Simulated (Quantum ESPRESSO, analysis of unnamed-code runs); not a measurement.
**Vibrations at Be_B in BN (F-43m) from displaced atoms (Quantum ESPRESSO)**

Aim: the highest vibrational modes at Be_B in BN (F-43m), charge −1, from forces under small displacements. Model: a cell of 64 host atoms with 1 B taken out and 1 Be put in.

Main program and level: Quantum ESPRESSO 7.5; Quantum ESPRESSO plane-wave DFT, PBE, JTH 2.0 PBE potentials; relaxation and finite-displacement force constants of a defect supercell.

### Step 1. The structure

The cell holds 64 atoms: 31 B, 32 N and 1 Be. Cell: a = 7.204 Å, b = 7.204 Å, c = 7.204 Å, α = 90.0°, β = 90.0°, γ = 90.0°. It derives from BN. Nearest the centre at fractional (0.500, 0.500, 0.500): Be57 at 0.06 Å, N53 at 1.47 Å, N31 at 1.60 Å, N46 at 1.61 Å, N8 at 1.64 Å, B59 at 2.43 Å, B50 at 2.50 Å, B42 at 2.51 Å. The cell carries charge −1.

The host's cell was relaxed beforehand at this level; the supercell's shortest repeat is 7.2 Å, and it is sampled at the zone centre.

### Step 2. Relaxation

Harmonic modes want a structure without forces; the start is slightly displaced and has no symmetry.

The input, pw.in:

```
&CONTROL
  calculation = 'relax'
  prefix = 'pwscf'
  outdir = './tmp'
  pseudo_dir = './pseudo'
  tprnfor = .true.
  disk_io = 'low'
  nstep = 90
  forc_conv_thr = 0.00047
  etot_conv_thr = 0.0001
/
&SYSTEM
  ibrav = 0
  nat = 64
  ntyp = 3
  ecutwfc = 40
  ecutrho = 240
  nbnd = 137
  occupations = 'smearing'
  smearing = 'fd'
  degauss = 0.00073499
  tot_charge = -1
  nosym = .true.
/
&ELECTRONS
  conv_thr = 6d-08
  electron_maxstep = 100
  mixing_beta = 0.5
/
&IONS
  ion_dynamics = 'bfgs'
/
ATOMIC_SPECIES
B     10.8100 B.GGA_PBE-JTH.UPF
N     14.0070 N.GGA_PBE-JTH.UPF
Be     9.0122 Be.GGA_PBE-JTH.UPF
CELL_PARAMETERS angstrom
   7.2042900711    0.0000000000    0.0000000000
   0.0000000000    0.0000000000   -7.2042900711
   0.0000000000    7.2042900711    0.0000000000
ATOMIC_POSITIONS crystal
B      0.0000025613    0.0005707804    0.0006220159
B     -0.0018542948    0.2520647001    0.2490533333
B      0.2501252246    0.0010248196    0.2527904524
B      0.2487081137    0.2492569282    0.0010198966
N      0.1252194822    0.1250609050    0.3730626792
N      0.1264476857    0.3759527985    0.1222012207
N      0.3710414780    0.1288346631    0.1223150628
N      0.3725525923    0.3721760122    0.3618052945
B      0.0003263703    0.0052401271    0.4996107924
B     -0.0011216086    0.2497640802    0.7498990165
B      0.2468141154    0.0020373675    0.7490052734
B      0.2415796293    0.2584068104    0.5110444466
N      0.1249322868    0.1262151102    0.8768413817
N      0.1247674262    0.3748672004    0.6252299966
N      0.3724493202    0.1221708036    0.6251585310
N      0.3717787013    0.3747514939    0.8767893144
B     -0.0013356008    0.4984129046    0.0041650528
B     -0.0024970307    0.7487992788    0.2501551497
B      0.2480346905    0.5006924761    0.2571094125
B      0.2513892713    0.7514067915    0.0029951374
N      0.1254229534    0.6247350154    0.3740353507
N      0.1225281509    0.8754084982    0.1237938404
N      0.3768713097    0.6277557076    0.1273844584
N      0.3733454809    0.8791484028    0.3763469129
B     -0.0009643626    0.4973827783    0.4997974396
B      0.0014354029    0.7507674092    0.7493187113
B      0.2473953499    0.5044559381    0.7658606475
B      0.2468385464    0.7512572763    0.5036706157
N      0.1245892359    0.6250239888    0.8726804089
N      0.1240764228    0.8736402092    0.6274279862
N      0.3747486538    0.6285381996    0.6319581564
N      0.3771906246    0.8737853438    0.8749887576
B      0.4973122406    0.0035149975    0.0007218200
B      0.4788112820    0.2593686637    0.2468302545
B      0.7503415731    0.0017317248    0.2546737915
B      0.7487008916    0.2489735006    0.0004276701
N      0.6246327062    0.1235374070    0.3745712340
N      0.6260824959    0.3751648628    0.1228477911
N      0.8750734705    0.1244589909    0.1228044652
N      0.8732136551    0.3745986851    0.3770239330
B      0.5001859444    0.0002469567    0.4987694242
B      0.4792025348    0.2462226695    0.7382215236
B      0.7455681260    0.0036355348    0.7517627174
B      0.7578779987    0.2418903416    0.4911979839
N      0.6252726526    0.1223991565    0.8718001671
N      0.6400088400    0.3778515954    0.6243149404
N      0.8746671422    0.1227126405    0.6229696424
N      0.8738696487    0.3766517167    0.8748934168
B      0.4986964577    0.4973826651   -0.0026603423
B      0.4983958769    0.7498612848    0.2600556919
B      0.7427709373    0.5058322650    0.2465990550
B      0.7500165716    0.7506244648   -0.0007813404
N      0.6106483983    0.6077804940    0.3666003598
N      0.6236024302    0.8742976553    0.1228052790
N      0.8779300712    0.6254341618    0.1219725866
N      0.8736840080    0.8734698144    0.3713333942
Be     0.4997559379    0.5078319112    0.5007437427
B      0.5047345140    0.7514876887    0.7443856645
B      0.7384624913    0.4860964942    0.7373398064
B      0.7447208049    0.7503517741    0.5030365278
N      0.6240814948    0.6236881096    0.8739423782
N      0.6243714837    0.8749537327    0.6246846803
N      0.8774495994    0.6242033908    0.6264168870
N      0.8738265921    0.8730229906    0.8721226130
K_POINTS gamma
```

Started as:

```
$ OMP_NUM_THREADS=1 mpirun -n 4 pw.x -in pw.in > pw.out
```

The log of the run:

```text
[shortened: banners, details of potentials and solvers, and blank lines are left out]
     file B.GGA_PBE-JTH.UPF: wavefunction(s)  2S 0S 2P 0P renormalized
     file N.GGA_PBE-JTH.UPF: wavefunction(s)  0S 0P renormalized
     file Be.GGA_PBE-JTH.UPF: wavefunction(s)  2P 0P renormalized
     gamma-point specific algorithms are used
     bravais-lattice index     =            0
     lattice parameter (alat)  =      13.6141  a.u.
     unit-cell volume          =    2523.3075 (a.u.)^3
     number of atoms/cell      =           64
     number of atomic types    =            3
     number of electrons       =       258.00
     number of Kohn-Sham states=          137
     kinetic-energy cutoff     =      40.0000  Ry
     charge density cutoff     =     240.0000  Ry
     scf convergence threshold =      6.0E-08
     mixing beta               =       0.5000
     number of iterations used =            8  plain     mixing
     energy convergence thresh.=      1.0E-04
     force convergence thresh. =      4.7E-04
     Exchange-correlation= SLA PW PBX PBC
                           (   1   4   3   4   0   0   0)
     nstep                     =           90
     crystal axes: (cart. coord. in units of alat)
               a(1) = (   1.000000   0.000000   0.000000 )
               a(2) = (   0.000000   0.000000  -1.000000 )
               a(3) = (   0.000000   1.000000   0.000000 )
     PseudoPot. # 1 for B  read from file:
     B.GGA_PBE-JTH.UPF
     Pseudo is Projector augmented-wave + core cor, Zval =  3.0
     Shape of augmentation charge: SINC**2
     PseudoPot. # 2 for N  read from file:
     N.GGA_PBE-JTH.UPF
     Pseudo is Projector augmented-wave + core cor, Zval =  5.0
     Shape of augmentation charge: SINC**2
     PseudoPot. # 3 for Be read from file:
     Be.GGA_PBE-JTH.UPF
     Pseudo is Projector augmented-wave + core cor, Zval =  4.0
     Shape of augmentation charge: SINC**2
     atomic species   valence    mass     pseudopotential
     B                 3.00    10.81000     B ( 1.00)
     N                 5.00    14.00700     N ( 1.00)
     Be                4.00     9.01220     Be( 1.00)
     No symmetry found
     site n.     atom                  positions (alat units)
         1        B      tau(   1) = (   0.0000026   0.0006220  -0.0005708  )
         2        B      tau(   2) = (  -0.0018543   0.2490533  -0.2520647  )
         3        B      tau(   3) = (   0.2501252   0.2527905  -0.0010248  )
         4        B      tau(   4) = (   0.2487081   0.0010199  -0.2492569  )
[...]
number of k points=     1  Fermi-Dirac smearing, width (Ry)=  0.0007
                       cart. coord. in units 2pi/alat
        k(    1) = (   0.0000000   0.0000000   0.0000000), wk =   2.0000000
     Dense  grid:    79310 G-vectors     FFT dimensions: (  72,  72,  72)
     Smooth grid:    43204 G-vectors     FFT dimensions: (  60,  60,  60)
     Check: negative core charge=   -0.000034
     starting charge     256.9909, renormalised to     258.0000
     Checking if some PAW data can be deallocated...
     Self-consistent Calculation
     iteration #  1     ecut=    40.00 Ry     beta= 0.50
     total energy              =   -1290.38740781 Ry
     estimated scf accuracy    <       7.37902907 Ry
     iteration #  2     ecut=    40.00 Ry     beta= 0.50
     total energy              =   -1291.76370114 Ry
     estimated scf accuracy    <       0.67649081 Ry
     iteration #  3     ecut=    40.00 Ry     beta= 0.50
     total energy              =   -1291.78795316 Ry
     estimated scf accuracy    <       0.13112021 Ry
[...]
[... 44 further cycles ...]
[...]
estimated scf accuracy    <       0.00000059 Ry
     iteration #  4     ecut=    40.00 Ry     beta= 0.50
     total energy              =   -1292.13316288 Ry
     estimated scf accuracy    <       0.00000009 Ry
     iteration #  5     ecut=    40.00 Ry     beta= 0.50
     total energy              =   -1292.13316289 Ry
     estimated scf accuracy    <          1.0E-08 Ry
     iteration #  6     ecut=    40.00 Ry     beta= 0.50
     End of self-consistent calculation
          k = 0.0000 0.0000 0.0000 (  5414 PWs)   bands (ev):
   -84.9052  -9.0382  -7.1244  -7.1241  -7.0775  -7.0768  -7.0763  -6.8201
    -5.4152  -5.4147  -5.3754  -5.3749  -5.3741  -5.3739  -5.3733  -5.3727
    -5.2987  -5.2979  -5.2973  -5.0302  -4.6931  -4.6929  -4.6926  -4.3094
    -3.4058  -3.4055  -3.4046  -3.0895  -3.0892  -3.0885  -2.8831  -2.8824
[...]
18.2762
     the Fermi energy is    11.9148 ev
!    total energy              =   -1292.13316289 Ry
     total all-electron energy =     -1292.133163 Ry
     estimated scf accuracy    <          5.7E-10 Ry
     smearing contrib. (-TS)   =       0.00000000 Ry
     internal energy E=F+TS    =   -1292.13316289 Ry
     The total energy is F=E-TS. E is the sum of the following terms:
     one-electron contribution =     143.05930953 Ry
     hartree contribution      =     118.14328418 Ry
     xc contribution           =    -265.92487101 Ry
     ewald contribution        =    -851.62482871 Ry
     one-center paw contrib.   =    -435.78605688 Ry
     convergence has been achieved in   6 iterations
     Forces acting on atoms (cartesian axes, Ry/au):
     atom    1 type  1   force =    -0.00012959    0.00039934    0.00017569
     atom    2 type  1   force =     0.00068897    0.00019973   -0.00023592
     atom    3 type  1   force =    -0.00011431   -0.00022638    0.00016840
     atom    4 type  1   force =    -0.00023865    0.00001560    0.00047390
[...]
Total force =     0.003710     Total SCF correction =     0.000047
     Energy error            =      9.7E-05 Ry
     Gradient error          =      8.9E-04 Ry/Bohr
     number of scf cycles    =   8
     number of bfgs steps    =   7
     energy             old  =   -1292.1330662418 Ry
     energy             new  =   -1292.1331628912 Ry
     CASE: energy            _new < energy            _old
     new trust radius        =       0.0014201494 bohr
     new conv_thr            =       0.0000000006 Ry
ATOMIC_POSITIONS (crystal)
B               -0.0016012195        0.0001722657       -0.0003576530
B               -0.0020373415        0.2502691501        0.2498468146
B                0.2485545612       -0.0001913797        0.2498677998
B                0.2485419707        0.2503410208       -0.0006597977
[...]
Check: negative core charge=   -0.000033
     Self-consistent Calculation
     iteration #  1     ecut=    40.00 Ry     beta= 0.50
     total energy              =   -1292.13317395 Ry
     estimated scf accuracy    <       0.00000405 Ry
     iteration #  2     ecut=    40.00 Ry     beta= 0.50
     total energy              =   -1292.13317466 Ry
     estimated scf accuracy    <       0.00000050 Ry
     iteration #  3     ecut=    40.00 Ry     beta= 0.50
     total energy              =   -1292.13317478 Ry
     estimated scf accuracy    <       0.00000009 Ry
     iteration #  4     ecut=    40.00 Ry     beta= 0.50
     total energy              =   -1292.13317480 Ry
     estimated scf accuracy    <          8.8E-09 Ry
     iteration #  5     ecut=    40.00 Ry     beta= 0.50
     total energy              =   -1292.13317481 Ry
     estimated scf accuracy    <          1.1E-09 Ry
     iteration #  6     ecut=    40.00 Ry     beta= 0.50
     End of self-consistent calculation
          k = 0.0000 0.0000 0.0000 (  5414 PWs)   bands (ev):
   -84.9044  -9.0381  -7.1246  -7.1241  -7.0771  -7.0769  -7.0764  -6.8198
    -5.4150  -5.4146  -5.3750  -5.3747  -5.3742  -5.3741  -5.3738  -5.3736
    -5.2979  -5.2973  -5.2972  -5.0302  -4.6931  -4.6930  -4.6927  -4.3093
    -3.4054  -3.4051  -3.4048  -3.0897  -3.0894  -3.0892  -2.8826  -2.8821
[...]
18.2755
     the Fermi energy is    11.9143 ev
!    total energy              =   -1292.13317481 Ry
     total all-electron energy =     -1292.133175 Ry
     estimated scf accuracy    <          5.5E-11 Ry
     smearing contrib. (-TS)   =       0.00000000 Ry
     internal energy E=F+TS    =   -1292.13317481 Ry
     The total energy is F=E-TS. E is the sum of the following terms:
     one-electron contribution =     143.05990951 Ry
     hartree contribution      =     118.14310641 Ry
     xc contribution           =    -265.92471597 Ry
     ewald contribution        =    -851.62546877 Ry
     one-center paw contrib.   =    -435.78600598 Ry
     convergence has been achieved in   6 iterations
     Forces acting on atoms (cartesian axes, Ry/au):
     atom    1 type  1   force =    -0.00000040    0.00029194    0.00007796
     atom    2 type  1   force =     0.00023482   -0.00002114   -0.00003319
     atom    3 type  1   force =    -0.00001678   -0.00006915    0.00008208
     atom    4 type  1   force =     0.00011687   -0.00006949    0.00022787
[...]
Total force =     0.001656     Total SCF correction =     0.000009
     Energy error            =      1.2E-05 Ry
     Gradient error          =      3.3E-04 Ry/Bohr
     bfgs converged in   9 scf cycles and   8 bfgs steps
     (criteria: energy <  1.0E-04 Ry, force <  4.7E-04 Ry/Bohr)
     End of BFGS Geometry Optimization
     Final energy             =   -1292.1331748060 Ry
Begin final coordinates
ATOMIC_POSITIONS (crystal)
B               -0.0016012195        0.0001722657       -0.0003576530
B               -0.0020373415        0.2502691501        0.2498468146
B                0.2485545612       -0.0001913797        0.2498677998
B                0.2485419707        0.2503410208       -0.0006597977
[...]
End final coordinates
   JOB DONE.
```

The job ended after 90 s (4 MPI ranks of Arm Neoverse V1, shared host; peak memory 0.42 GiB; 6 min of CPU time).

Relaxation path:

| step | energy less that of the first step (eV) |
| --- | --- |
| 0 | 0.0000 |
| 1 | -3.7126 |
| 2 | -4.2454 |
| 3 | -4.3800 |
| 4 | -4.4085 |
| 5 | -4.4226 |
| 6 | -4.4256 |
| 7 | -4.4270 |
| 8 | -4.4271 |

The atoms that moved most (Å):

| atom | dx | dy | dz | length |
| --- | --- | --- | --- | --- |
| N53 | 0.140 | 0.010 | -0.174 | 0.224 |
| B42 | 0.157 | 0.080 | -0.031 | 0.179 |
| B34 | 0.123 | 0.023 | 0.064 | 0.141 |
| B59 | 0.069 | 0.087 | -0.083 | 0.139 |
| B12 | 0.052 | -0.100 | 0.057 | 0.126 |
| B44 | -0.071 | 0.079 | -0.061 | 0.123 |
| B27 | 0.010 | -0.119 | 0.013 | 0.120 |
| N46 | -0.071 | 0.051 | 0.068 | 0.111 |

First to last step the energy falls by 4.427 eV; the largest move, 0.22 Å, is that of N53.

### Step 3. Displaced atoms

Forces at +u and −u give one row of force constants by a central difference; the threshold is tighter, since small differences of forces are read.

5 atoms, the light atom and those nearest to it (N8, N31, N46, N53 and Be57) are moved by ±0.015 Å along x, y and z, one at a time: 30 runs. The first:

The input, pw.in:

```
&CONTROL
  calculation = 'scf'
  prefix = 'pwscf'
  outdir = './tmp'
  pseudo_dir = './pseudo'
  tprnfor = .true.
  disk_io = 'low'
/
&SYSTEM
  ibrav = 0
  nat = 64
  ntyp = 3
  ecutwfc = 40
  ecutrho = 240
  nbnd = 137
  occupations = 'smearing'
  smearing = 'fd'
  degauss = 0.00073499
  tot_charge = -1
  nosym = .true.
/
&ELECTRONS
  conv_thr = 1d-09
  electron_maxstep = 100
  mixing_beta = 0.5
  startingpot = 'file'
  startingwfc = 'file'
/
ATOMIC_SPECIES
B     10.8100 B.GGA_PBE-JTH.UPF
N     14.0070 N.GGA_PBE-JTH.UPF
Be     9.0122 Be.GGA_PBE-JTH.UPF
CELL_PARAMETERS angstrom
   7.2042900711    0.0000000000    0.0000000000
   0.0000000000    0.0000000000   -7.2042900711
   0.0000000000    7.2042900711    0.0000000000
ATOMIC_POSITIONS crystal
B     -0.0016012195    0.0001722657   -0.0003576530
B     -0.0020373415    0.2502691501    0.2498468146
[... 5 atom lines left out ...]
N      0.3687769259    0.3684080144    0.3679756677
[... 22 atom lines left out ...]
N      0.3666490442    0.6318978039    0.6314463466
[... 14 atom lines left out ...]
N      0.6300940808    0.3684184321    0.6313773110
[... 6 atom lines left out ...]
N      0.6301249225    0.6318898911    0.3679575121
[... 3 atom lines left out ...]
Be     0.4983888179    0.5001781671    0.4996977968
[... 1 atom line left out ...]
B      0.7480561293    0.4976692482    0.7493476200
[... 4 atom lines left out ...]
N      0.8733834599    0.8750718037    0.8746329296
K_POINTS gamma
```

The log of the run:

```text
[shortened: banners, details of potentials and solvers, and blank lines are left out]
[banner, memory and clock lines left out]
     file B.GGA_PBE-JTH.UPF: wavefunction(s)  2S 0S 2P 0P renormalized
     file N.GGA_PBE-JTH.UPF: wavefunction(s)  0S 0P renormalized
     file Be.GGA_PBE-JTH.UPF: wavefunction(s)  2P 0P renormalized
     gamma-point specific algorithms are used
     bravais-lattice index     =            0
     lattice parameter (alat)  =      13.6141  a.u.
     unit-cell volume          =    2523.3075 (a.u.)^3
     number of atoms/cell      =           64
     number of atomic types    =            3
     number of electrons       =       258.00
     number of Kohn-Sham states=          137
     kinetic-energy cutoff     =      40.0000  Ry
     charge density cutoff     =     240.0000  Ry
     scf convergence threshold =      1.0E-09
     mixing beta               =       0.5000
     number of iterations used =            8  plain     mixing
[...]
./tmp/pwscf.save/charge-density
     Checking if some PAW data can be deallocated...
     Self-consistent Calculation
     iteration #  1     ecut=    40.00 Ry     beta= 0.50
     total energy              =   -1292.12926991 Ry
     estimated scf accuracy    <       0.01619321 Ry
     iteration #  2     ecut=    40.00 Ry     beta= 0.50
[...]
total energy              =   -1292.13285295 Ry
     estimated scf accuracy    <          1.5E-09 Ry
     iteration #  9     ecut=    40.00 Ry     beta= 0.50
[...]
k = 0.0000 0.0000 0.0000 (  5414 PWs)   bands (ev):
   -84.8795  -9.0382  -7.1249  -7.1248  -7.0771  -7.0767  -7.0748  -6.8199
[...]
the Fermi energy is    11.9156 ev
!    total energy              =   -1292.13285295 Ry
[...]
estimated scf accuracy    <          3.6E-10 Ry
[...]
convergence has been achieved in   9 iterations
     Forces acting on atoms (cartesian axes, Ry/au):
     atom    1 type  1   force =    -0.00008146    0.00030110    0.00006880
[...]
Total force =     0.025065     Total SCF correction =     0.000030
```

Wall time 12 s (4 MPI ranks); peak memory 0.42 GiB.

Force on Be57 when it is itself moved (eV/Å):

| move | Fx | Fy | Fz |
| --- | --- | --- | --- |
| −x | 0.3529 | -0.0011 | 0.0022 |
| +x | -0.3548 | -0.0011 | 0.0021 |
| −y | -0.0016 | 0.3526 | 0.0030 |
| +y | -0.0015 | -0.3545 | 0.0012 |
| −z | -0.0015 | -0.0002 | 0.3557 |
| +z | -0.0016 | -0.0021 | -0.3513 |

The 30 runs took 6.3 min together.

### Step 4. The modes

The force constants among the moved atoms are symmetrised, corrected on the diagonal by the sum over all atoms, weighted by the masses and diagonalised.

Frequencies (cm⁻¹): 632, 632, 633, 852, 852, 852, 873, 903, 903, 903, 904, 904, 977, 978, 979.

The highest, neighbours within 1.3 cm⁻¹ together:

| mode (cm⁻¹) | modes | mostly on | share |
| --- | --- | --- | --- |
| 978 | 3 | Be57 | 0.55 |
| 904 | 5 | 4 N atoms | 0.99 |
| 873 | 1 | 4 N atoms | 1.00 |
| 852 | 3 | 4 N atoms | 1.00 |

### Step 5. What came out

| Property | Result |
| --- | --- |
| atoms displaced | 5 |
| highest modes | 978 (3 modes), 904 (5 modes), 873, 852 (3 modes) cm⁻¹ |
| highest mode lies on | Be57, share 0.55 |

In words: The highest mode lies at 978 cm⁻¹, with a share of 0.55 on Be57. In the relaxed cell the nearest neighbours of Be57 are N46 at 1.64 Å, N8 at 1.64 Å and N53 at 1.64 Å. The host's spectrum isn't part of this session; modes inside it are discrete here only because the other atoms are held. The runs told in this session's steps took 7.8 min of wall time together, on 4 MPI ranks. Limits: harmonic modes at zero temperature, one cell at the zone centre, and PBE's own bond lengths, which move frequencies by a few per cent; hydrogen in a bridge or a short hydrogen bond is strongly anharmonic, and modes on the outer displaced atoms depend on the cut.

[Logs are printed without paths, hosts, clocks, repeated set-up lines and the standing remarks that a program may print on its own settings, such as how far it seeks lower states.]

[Hosts, paths, dates, database ids (printed as entryN), source tags and the programs' standing remarks are cut or masked in the printed files.]
